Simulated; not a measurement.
# NaTaS3 (model cell, started as cubic perovskite with Ta in the octahedra): phonon inputs changed

Wanted: the effect of changed and faulty phonon settings on NaTaS3 (model cell, started as cubic perovskite with Ta in the octahedra).

Main program and level: unnamed code; DFT PBE, scalar-relativistic, plane waves, PAW; PAW set soft_1.

The structure was built from a prototype and need not be the compound's stable phase.

## 1. Starting point

It takes space group Pm-3m (No. 221, cubic). The conventional cell has a = 4.834 Å, b = 4.834 Å, c = 4.834 Å, α = 90.00°, β = 90.00°, γ = 90.00°. Nearest to Na lie 12 S at 3.42 Å. Nearest to Ta lie 6 S at 2.42 Å. Nearest to S lie 2 Ta at 2.42 Å and 4 Na at 3.42 Å. Farther neighbours and most contacts between anions are not listed.

## 2. Modes at Γ

The cell comes from relaxations at this level that are not shown. The zone centre comes first: it holds the modes that light can see, as far as symmetry allows. No field response is asked, since the mesh shows no gap.

input.yaml reads:

```yaml
crystal:
  lattice:
    - [4.8341712185, 0.0, 0.0]
    - [0.0, 4.8341712185, 0.0]
    - [0.0, 0.0, 4.8341712185]
  atoms:
    - { symbol: Na, position: [0.0, 0.0, 0.0] }
    - { symbol: Ta, position: [0.5, 0.5, 0.5] }
    - { symbol: S, position: [0.5, 0.5, 0.0] }
    - { symbol: S, position: [0.5, 0.0, 0.5] }
    - { symbol: S, position: [0.0, 0.5, 0.5] }
kpoints:
  mp_grid: { grid: [8, 8, 8] }
hamiltonian:
  xc: pbe
  pseudopotentials: { kind: paw, paw: { folder: soft_1 } }
scf:
  occupations: { method: methfessel_paxton, width: 0.2 }
output:
  eigenvalues: true
phonons:
  method: dfpt
```

On the command line:

```sh
$ dft run input.yaml --threads 4 --pin off --max-ram 16384MiB --backend cpu --events-out ev --progress --plain --runs-dir out
```

Numbers of over 12 decimals in the logs are rounded to 6 here.

What it wrote:

```text
zone centre: on kpoints.mp_grid the ground state, and the responses unless they are solved on pairs of k-points, stand on 125 of the mesh's 512 k-points, reduced under 8 symmetry operations, with k and −k counted as one. Each operation leaves every solved displacement unchanged or reverses it
Engine: dft, aarch64-unknown-linux-gnu
Pseudopotentials: kind: paw
Pseudopotential: Na, paw, valence charge 9, recommended cutoff 420 eV (normal), soft_1/Na.paw
Pseudopotential: Ta, paw, valence charge 13, recommended cutoff 420 eV (normal), soft_1/Ta.paw
Pseudopotential: S, paw, valence charge 6, recommended cutoff 420 eV (normal), soft_1/S.paw
Functional definition: PBE
  parameter kappa = 0.804
  parameter beta = 0.066725
  exchange = pbe_x(kappa = kappa, mu = beta*pi^2/3)
  correlation = pbe_c(beta = beta)
Crystal: 5 atoms, lattice volume = 112.971 Å³
Basis set: ecut = 420 eV, 2205 PW (Γ), exchange–correlation on 72×72×72 points (8 copies of the dense FFT grid, shifted against one another)
Bands: 25, of which v1, the nominal top of the filled ones, is band 20 counted from 1 (19 counted from 0)
Symmetry: 48 space group operations
k-points: 125 of 512 (irreducible under 8 space group operations)
Non-local potential: Na, projectors of the file, l = 0: 3, l = 1: 2, l = 2: 1
Non-local potential: Ta, projectors of the file, l = 0: 3, l = 1: 2, l = 2: 2, l = 3: 1
Non-local potential: S, projectors of the file, l = 0: 2, l = 1: 2, l = 2: 1
PAW form: soft (Blöchl's): semilocal exchange-correlation on the pseudo side does not see the compensation charge
PAW one-centre angular grid: Na, 110 points (default); XC on 64 Gauss nodes
PAW one-centre angular grid: Ta, 590 points (default); XC on 64 Gauss nodes
PAW one-centre angular grid: S, 110 points (default); XC on 64 Gauss nodes
Initial density: superposition of atomic densities (chi_scale 0.1, normalization cell, long waves kept (reshape's long-wave potential 0.00 eV rms))
Initial wavefunctions: pseudopotential atomic-orbital guess
Functional: x = pbe(κ = 0.804, μ = 0.219515), c = pbe(β = 0.066725)
SCF iter   1: F=—  HF=-14130.505329 eV  |F-HF|=—  |Δ(HF+E_count)|=         —  Δρ=3.73e-2  dr2=1.08e0  ethr=3.10e-3  ⟨swp⟩=6.3  Hψ=15431  notcnv=0
preconditioner: auto → Kerker (q_TF=auto, 2.295 Å⁻¹)  [metal: Δε(μ)=0.115 eV  Ē_g=7.823 eV  σ=0.200 eV  W_gap=0.46  n_scr=26 (ndim 8)  ℏωp=17.1 eV  f_vac=0.000  D(μ)=1.11/eV (n_scr^D=6)]
SCF iter   2: F=—  HF=-14130.195143 eV  |F-HF|=—  |Δ(HF+E_count)|=   3.10e-1  S|Δr|=    0.00e0  Δρ=1.90e-2  dr2=3.47e-1  ethr=2.71e-3  ⟨swp⟩=2.0  Hψ=5351  notcnv=0  defer=51
SCF iter   3: F=—  HF=-14130.122837 eV  |F-HF|=—  |Δ(HF+E_count)|=   7.23e-2  S|Δr|=    0.00e0  Δρ=4.86e-3  dr2=3.43e-2  ethr=8.66e-4  ⟨swp⟩=2.0  Hψ=4160  notcnv=0  defer=51
SCF iter   4: F=—  HF=-14130.127715 eV  |F-HF|=—  |Δ(HF+E_count)|=   4.88e-3  S|Δr|=    0.00e0  Δρ=1.45e-3  dr2=2.61e-3  ethr=8.58e-5  ⟨swp⟩=2.1  Hψ=4696  notcnv=0  defer=51
SCF iter   5: F=—  HF=-14130.130392 eV  |F-HF|=—  |Δ(HF+E_count)|=   2.68e-3  S|Δr|=    0.00e0  Δρ=3.57e-4  dr2=4.97e-4  ethr=6.54e-6  ⟨swp⟩=2.1  Hψ=4058  notcnv=0  defer=51
SCF iter   6: F=—  HF=-14130.130584 eV  |F-HF|=—  |Δ(HF+E_count)|=   1.92e-4  S|Δr|=    0.00e0  Δρ=1.39e-4  dr2=5.38e-5  ethr=1.24e-6  ⟨swp⟩=2.1  Hψ=4188  notcnv=0  defer=51
SCF iter   7: F=—  HF=-14130.130588 eV  |F-HF|=—  |Δ(HF+E_count)|=   4.43e-6  S|Δr|=    0.00e0  Δρ=6.03e-5  dr2=1.12e-5  ethr=1.35e-7  ⟨swp⟩=2.6  Hψ=5088  notcnv=0  defer=51
SCF iter   8: F=—  HF=-14130.130585 eV  |F-HF|=—  |Δ(HF+E_count)|=   3.03e-6  S|Δr|=    0.00e0  Δρ=1.44e-5  dr2=4.96e-7  ethr=2.79e-8  ⟨swp⟩=2.1  Hψ=4158  notcnv=0  defer=51
SCF iter   9: F=—  HF=-14130.130584 eV  |F-HF|=—  |Δ(HF+E_count)|=   9.88e-7  S|Δr|=    0.00e0  Δρ=4.56e-6  dr2=3.72e-8  ethr=1.24e-9  ⟨swp⟩=2.2  Hψ=4700  notcnv=0  defer=66
SCF iter  10: F=—  HF=-14130.130585 eV  |F-HF|=—  |Δ(HF+E_count)|=   6.55e-8  S|Δr|=    0.00e0  Δρ=1.06e-6  dr2=1.53e-9  ethr=9.29e-11  ⟨swp⟩=2.1  Hψ=4538  notcnv=0  defer=66
SCF iter  11: F=—  HF=-14130.130585 eV  |F-HF|=—  |Δ(HF+E_count)|=   2.86e-9  S|Δr|=    0.00e0  Δρ=1.56e-7  dr2=2.57e-11  ethr=3.81e-12  ⟨swp⟩=2.0  Hψ=4543  notcnv=0  defer=66
SCF iter  12: F=-14130.130585 eV  HF=-14130.130585 eV  |F-HF|=1.82e-12  |Δ(HF+E_count)|=  4.91e-11  S|Δr|=    0.00e0  Δρ=4.24e-8  dr2=1.59e-12  ethr=1.00e-12  ⟨swp⟩=11.1  Hψ=16876  notcnv=0
the search or the solves at the SCF's close seem to have found levels that the self-consistency loop had missed (the run counts 3). By its estimate they hold under 1e-12 electrons; where the run keeps them, the occupations were computed again with them
SCF 1 converged in 12 iterations: F = -14130.130585 eV  dr2 = 1.59e-12
  greatest PAW one-centre occupation: 0.999 electrons in one spin orbital (limit 2), on the Na atom at site 0 (counted from 0), in its partial waves of l = 0
DFPT response loops at Γ: preconditioner auto → Kerker (q_TF=auto, 2.295 Å⁻¹) (partly filled bands, converged f_vac=0.030); β = 1.00, the filter's whole step (`scf.mixing.beta` (0.50) is not read by the response loops under this deck's `scf.mixing.preconditioner`; to damp them name `kerker` or `kerker_dos`, under which they read `scf.mixing.beta`, and type it under 1.00, their step now; both keys bind the ground state too); Broyden in place of MSR1
SCF converged after 12 iterations
Stability not checked: this state was not tested for a lower state beside it, because cold or Methfessel-Paxton smearing, or corrected tetrahedra, fill the levels in a way that the test cannot read (fill_not_monotonic; see scf.lower_state_search)
Free energy (F): -14130.130585 eV
Harris-Foulkes:  -14130.130585 eV  (|F-HF|=1.82e-12)
Internal energy: -14130.136879 eV  (E = F + TS)
E sigma→0 (E₀):  -14130.132158 eV
Entropy (-TS):   0.006294 eV (1.259 meV/atom)
Fermi energy:    6.270319 eV
Step filling:    the computed levels leave a gap of 0.1177 eV = 0.6 smearing widths at the electron count; against every level under it full and every level over it empty, smearing changes F+E_penalty+E_count by +4.331 meV and its σ→0 estimate by +2.758 meV
--- Per-component energies (eV) ---
  E_band       = -476.856023
  E_kinetic    = 819.975954
  E_local      = -2982.133700  (includes V_loc(G=0)·N_el)
  E_nonlocal   = 370.341430
  E_hartree    = 1036.664398
  E_xc         = -624.027525
  E_vxc        = -527.962945  (∫ρ·V_xc dr)
  E_paw        = -10423.290732  (= ΣΔE_a)
  E_vpaw       = -230.405653  (= ΣTr[D̂ρ^β])
  E_aug_tail   = 0.000102  (compensation charges beyond the density's cutoff)
  E_ewald      = -2327.666806
  E_smearing   = 0.006294  (= −TS)
  E_closure    = 0.000000  (closes the sum)
  Σ components = -14130.130585   (vs F -14130.130585, Δ=0.00e0)
--- Band table (eV; the first three rows and the last of 125) ---
  k-point 0: bands = [... 16 lower, 5.0101, 5.5563, 5.5563, 5.5563, 5.6902, 5.6902, 5.6902, 8.1632, ... 1 higher]
  k-point 1: bands = [... 16 lower, 4.9384, 5.0039, 5.3839, 5.3839, 5.6982, 6.4487, 6.4487, 8.1700, ... 1 higher]
  k-point 2: bands = [... 16 lower, 4.2261, 4.7758, 5.3758, 5.3758, 5.7177, 7.4008, 7.4008, 8.1841, ... 1 higher]
  k-point 124: bands = [... 16 lower, 1.6717, 6.3422, 6.3422, 6.3422, 9.0123, 9.0429, 9.0429, 9.0429, ... 1 higher]
--- Phonons (Γ-DFPT): 4 representative perturbations + reference, on 125 of 512 k-points (Σ response iterations 12) ---
  k mesh reduced under 8 symmetry operations, with k and −k counted as one. Each operation leaves every solved displacement unchanged or reverses it
  ASR residual: 3.569e-5 → 0.000e0 eV/Å²; symmetrization residual: 9.660e-6 eV/Å²
  ASR residual per site (eV/Å²): 2.33e-5 3.57e-5 1.83e-5 1.83e-5 1.83e-5
  Γ frequencies (cm⁻¹): -41.34 -41.34 -41.34 -31.79 -31.79 -31.79 0.00 0.00 0.00 91.24 91.24 91.24 330.66 330.66 330.66
  non-analytic LO–TO correction: not included (Born effective charges unavailable; polar crystals: no LO–TO splitting at Γ)
```

Wall time 48 s (4 threads of Arm Neoverse V1, shared host); peak memory 1.3 GiB.

Reading the cycles: dr2 is the Hartree energy of the density residual (eV), the measure of convergence; HF is the Harris–Foulkes estimate of the energy, which meets the free energy F at convergence.

This step gave:

```yaml
volume_per_atom: 22.59 Å³
gap_on_the_k_mesh: 0 eV
sum_rule_residual_before_enforcement: 3.57e-5 eV/Å²
point_group: m-3m
highest_optical_mode_at_the_zone_centre_no_lo_to_term: 330.7 cm⁻¹
lowest_optical_zone_centre_mode: -41.34 cm⁻¹
```

Patterns of degenerate modes are one choice out of their space. Modes at Γ, with each element's share of the kinetic energy (negative means imaginary):

| mode | frequency (cm⁻¹) | symmetry | Na % | Ta % | S % |
| --- | --- | --- | --- | --- | --- |
| 1 | -41.3 | T1u | 62 | 2 | 36 |
| 2 | -41.3 | T1u | 62 | 2 | 36 |
| 3 | -41.3 | T1u | 62 | 2 | 36 |
| 4 | -31.8 | T1u | 31 | 36 | 33 |
| 5 | -31.8 | T1u | 31 | 36 | 33 |
| 6 | -31.8 | T1u | 31 | 36 | 33 |
| 7 | 0.0 | acoustic | 8 | 60 | 32 |
| 8 | 0.0 | acoustic | 8 | 60 | 32 |
| 9 | 0.0 | acoustic | 8 | 60 | 32 |
| 10 | 91.2 | T2u | 0 | 0 | 100 |
| 11 | 91.2 | T2u | 0 | 0 | 100 |
| 12 | 91.2 | T2u | 0 | 0 | 100 |
| 13 | 330.7 | T1u | 0 | 1 | 99 |
| 14 | 330.7 | T1u | 0 | 1 | 99 |
| 15 | 330.7 | T1u | 0 | 1 | 99 |

Displacements in mode 3 (-41.3 cm⁻¹), the largest set to 1:
```
Na1  0.22  0.05  1.00
Ta2  0.02  0.00  0.07
S3  -0.09 -0.02 -0.27
S4  -0.09 -0.01 -0.42
S5  -0.06 -0.02 -0.42
```

Displacements in mode 6 (-31.8 cm⁻¹), the largest set to 1:
```
Na1  0.16 -0.05 -1.00
Ta2 -0.06  0.02  0.39
S3   0.09 -0.03 -0.30
S4   0.09 -0.02 -0.58
S5   0.05 -0.03 -0.58
```

Before it was imposed, the acoustic sum rule was missed by 3.6e-5 eV/Å². Small misses are needed for a sound result but don't prove that mesh and cutoff are converged. The lowest optical mode is imaginary, 41.3i cm⁻¹, so the energy falls along it.

## 3. Phonons on a q mesh

Stability and thermal properties need the whole zone. Linear response on a 2×2×2 q mesh gives force constants as far as a supercell of that size would.

Edit input.yaml of step 2 so:

```diff
@@ -22 +22,8 @@
   method: dfpt
+  qmesh: [2, 2, 2]
+  temperatures: { t_max: 1000, t_step: 50 }
+  qpath:
+    path:
+      - [[0.0, 0.0, 0.0], [0.0, 0.5, 0.0], [0.5, 0.5, 0.0], [0.0, 0.0, 0.0], [0.5, 0.5, 0.5], [0.0, 0.5, 0.0]]
+      - [[0.5, 0.5, 0.5], [0.5, 0.5, 0.0]]
+    npoints: 10
```

What it wrote:

```text
[...]
Crystal: 5 atoms, lattice volume = 112.971 Å³
Basis set: ecut = 420 eV, 2205 PW (Γ), exchange–correlation on 72×72×72 points (8 copies of the dense FFT grid, shifted against one another)
Bands: 25, of which v1, the nominal top of the filled ones, is band 20 counted from 1 (19 counted from 0)
Symmetry: 48 space group operations
k-points: 35 of 512
[...]
SCF iter   1: F=—  HF=-14130.505119 eV  |F-HF|=—  |Δ(HF+E_count)|=         —  Δρ=3.73e-2  dr2=1.08e0  ethr=3.10e-3  ⟨swp⟩=6.2  Hψ=4262  notcnv=0
[...]
SCF iter  12: F=-14130.130585 eV  HF=-14130.130585 eV  |F-HF|=9.09e-12  |Δ(HF+E_count)|=  4.55e-11  S|Δr|=    0.00e0  Δρ=3.93e-8  dr2=1.36e-12  ethr=1.00e-12  ⟨swp⟩=10.8  Hψ=4685  notcnv=0
[...]
SCF 1 converged in 12 iterations: F = -14130.130585 eV  dr2 = 1.36e-12
[...]
iter 1 solved again at ethr=1.78e-6 eV; its pass at ethr=3.10e-3 eV (dr2=7.12e-4 eV) is discarded
SCF iter   1: F=—  HF=-14130.130586 eV  |F-HF|=—  |Δ(HF+E_count)|=         —  Δρ=1.39e-6  dr2=1.59e-9  ethr=1.78e-6  ⟨swp⟩=3.1  Hψ=6642  notcnv=0
eigensolver tolerance schedule: the retry pair's looser diagonalisation over-reported the residual by 449049.79 of it (diagonalisation noise at an unbounded share of the residual, at the tolerance the schedule requests for it); recorded, not acted on — ethr = c·dr2/N_el stays at c = 1.0e-1
[...]
SCF iter   2: F=—  HF=-14130.130585 eV  |F-HF|=—  |Δ(HF+E_count)|=   1.80e-6  S|Δr|=    0.00e0  Δρ=1.80e-6  dr2=4.62e-9  ethr=3.97e-12  ⟨swp⟩=5.1  Hψ=2895  notcnv=0
[...]
SCF iter   7: F=-14130.130585 eV  HF=-14130.130585 eV  |F-HF|=5.46e-12  |Δ(HF+E_count)|=  7.28e-12  S|Δr|=    0.00e0  Δρ=9.97e-8  dr2=8.11e-12  ethr=1.00e-12  ⟨swp⟩=2.1  Hψ=2149  notcnv=0
SCF 2 converged in 7 iterations: F = -14130.130585 eV  dr2 = 8.11e-12
phonons: the bands overlap, so this run is a metal and interpolates without the dipole-dipole term. If the crystal is really an insulator or semiconductor, its LO-TO splitting is missing
NSCF: frozen V_eff on 35 k-points
WARN: eigensolver did not converge in 13 slots of this pass, the one above among them; of largest residual over every band (k=11): 1 band(s) unlocked (lowest unlocked band 24, counted from 0; max residual 1.28e-3 eV among the unlocked bands, 1.28e-3 eV over every band); of lowest unlocked band (k=0): band 24
[...]
DFPT response loops at q = (0, 0, 0) (fractional): preconditioner auto → Kerker (q_TF=auto, 2.295 Å⁻¹) (partly filled bands, converged f_vac=0.030); β = 1.00, the filter's whole step (`scf.mixing.beta` (0.50) is not read by the response loops under this deck's `scf.mixing.preconditioner`; to damp them name `kerker` or `kerker_dos`, under which they read `scf.mixing.beta`, and type it under 1.00, their step now; both keys bind the ground state too); Broyden in place of MSR1
[...]
SCF converged after 12 iterations
[...]
Free energy (F): -14130.130585 eV
[...]
Internal energy: -14130.136879 eV  (E = F + TS)
E sigma→0 (E₀):  -14130.132158 eV
Entropy (-TS):   0.006294 eV (1.259 meV/atom)
Fermi energy:    6.270319 eV
[...]
--- Band table (eV; the first three rows and the last of 35) ---
  k-point 0: bands = [... 16 lower, 5.0101, 5.5563, 5.5563, 5.5563, 5.6902, 5.6902, 5.6902, 8.1632, ... 1 higher]
  k-point 1: bands = [... 16 lower, 4.9384, 5.0039, 5.3839, 5.3839, 5.6982, 6.4487, 6.4487, 8.1700, ... 1 higher]
  k-point 2: bands = [... 16 lower, 4.2261, 4.7758, 5.3758, 5.3758, 5.7177, 7.4008, 7.4008, 8.1841, ... 1 higher]
  k-point 34: bands = [... 16 lower, 1.6717, 6.3422, 6.3422, 6.3422, 9.0123, 9.0429, 9.0429, 9.0429, ... 1 higher]
--- Phonons (Γ-DFPT): 4 representative perturbations + reference (Σ response iterations 12) ---
  ASR residual: 2.310e-5 → 0.000e0 eV/Å²; symmetrization residual: 6.220e-6 eV/Å²
  ASR residual per site (eV/Å²): 1.68e-5 1.39e-5 2.31e-5 2.31e-5 2.31e-5
[...]
--- Phonons (arbitrary-q DFPT): 4 irreducible q on the 2×2×2 mesh ---
  q = [0.0000, 0.0000, 0.0000] (star 1, of the zone-centre solve; hermiticity 1.22e-6, symmetrization 3.36e-13): -41.34 -41.34 -41.34 -31.79 -31.79 -31.79 0.00 0.00 0.00 91.24 91.24 91.24 330.66 330.66 330.66
  q = [0.0000, 0.0000, -0.5000] (star 3, 9 solved perturbations in 975 linear systems a pass and spin channel, the states on 125 of 512 k-point pairs; hermiticity 5.06e-7, symmetrization 5.37e-13): -33.47 -33.47 -29.49 -29.49 42.72 65.09 65.09 117.27 123.83 141.25 141.25 193.97 324.90 324.90 432.52
[...]
sum rule: each row above includes the acoustic sum rule's correction from the zone centre's row sums; it moved no ω² by more than (0.45 cm⁻¹)²
  mesh force constants: q→R imaginary residual 2.89e-18; ASR residual 2.310e-5 → 0.000e0 eV/Å²; symmetrization residual 1.243e-14 eV/Å²
  interpolated dispersion: 62 rows × 15 modes
  density of states and harmonic sums: on the 14×14×14 q-mesh, interpolated from the force constants of a 2×2×2 supercell (no non-analytic term)
  largest difference from the sums on the solved wave vectors: F 3.50e-1 eV, S 4.69e-4 and C_V 1.21e-4 eV/K
  zero-point energy: 0.118427 eV/cell   skipped modes (ω ≤ 0): 528, of them read as no rigid motion or as one in doubt: 525 (4.121e0 modes/cell left out, lowest -142.96 cm⁻¹)   left out of the sums: 2.75e-1 of the cell's modes: C_V's classical limit lies that fraction below 3 k_B per atom; for a crystal, a wire or a layer, F and S can be off by more, and a phonons.interpolated_qmesh denser along its periods is the remedy for the sampling
```

Run time: 3.6 min. Hardware: 4 threads; peak memory 1.1 GiB; 14 min of CPU time.

This step gave:

```
sum-rule residual before enforcement                    : 2.31e-5 eV/Å²
lowest frequency on the path                            : -143.0 cm⁻¹
highest frequency on the path or at a solved wavevector : 493.0 cm⁻¹
lowest mode on the q mesh (acoustic modes at Γ apart)   : -143.0 cm⁻¹
```

Frequencies (cm⁻¹) solved at each irreducible wavevector; negative means imaginary. Frequencies by wavevector, by row:

| q in reciprocal lattice units | star | mode 1 | mode 2 | mode 3 | mode 4 | mode 13 | mode 14 | mode 15 |
| --- | --- | --- | --- | --- | --- | --- | --- | --- |
| 0 0 0 | 1 | -41.3 | -41.3 | -41.3 | -31.8 | 330.7 | 330.7 | 330.7 |
| 0 0 -0.5 | 3 | -33.5 | -33.5 | -29.5 | -29.5 | 324.9 | 324.9 | 432.5 |
| 0 -0.5 -0.5 | 3 | -108.3 | -36.9 | -25.9 | -22.2 | 208.1 | 319 | 467.5 |
| -0.5 -0.5 -0.5 | 1 | -143 | -143 | -108.6 | -108.6 | 205 | 205 | 493 |

Symmetry leaves 4 wavevectors to solve. The lowest mode among them, the acoustic zeros apart, lies at q = (-0.5, -0.5, -0.5) and is imaginary, 143.0i cm⁻¹, so the energy falls along it.

[end of part 1 of 2]

[Logs are printed without paths, hosts, clocks, repeated set-up lines and the standing remarks that a program may print on its own settings, such as how far it seeks lower states.]

[Hosts, paths, dates, database ids (printed as entryN), source tags and the programs' standing remarks are cut or masked in the printed files.]
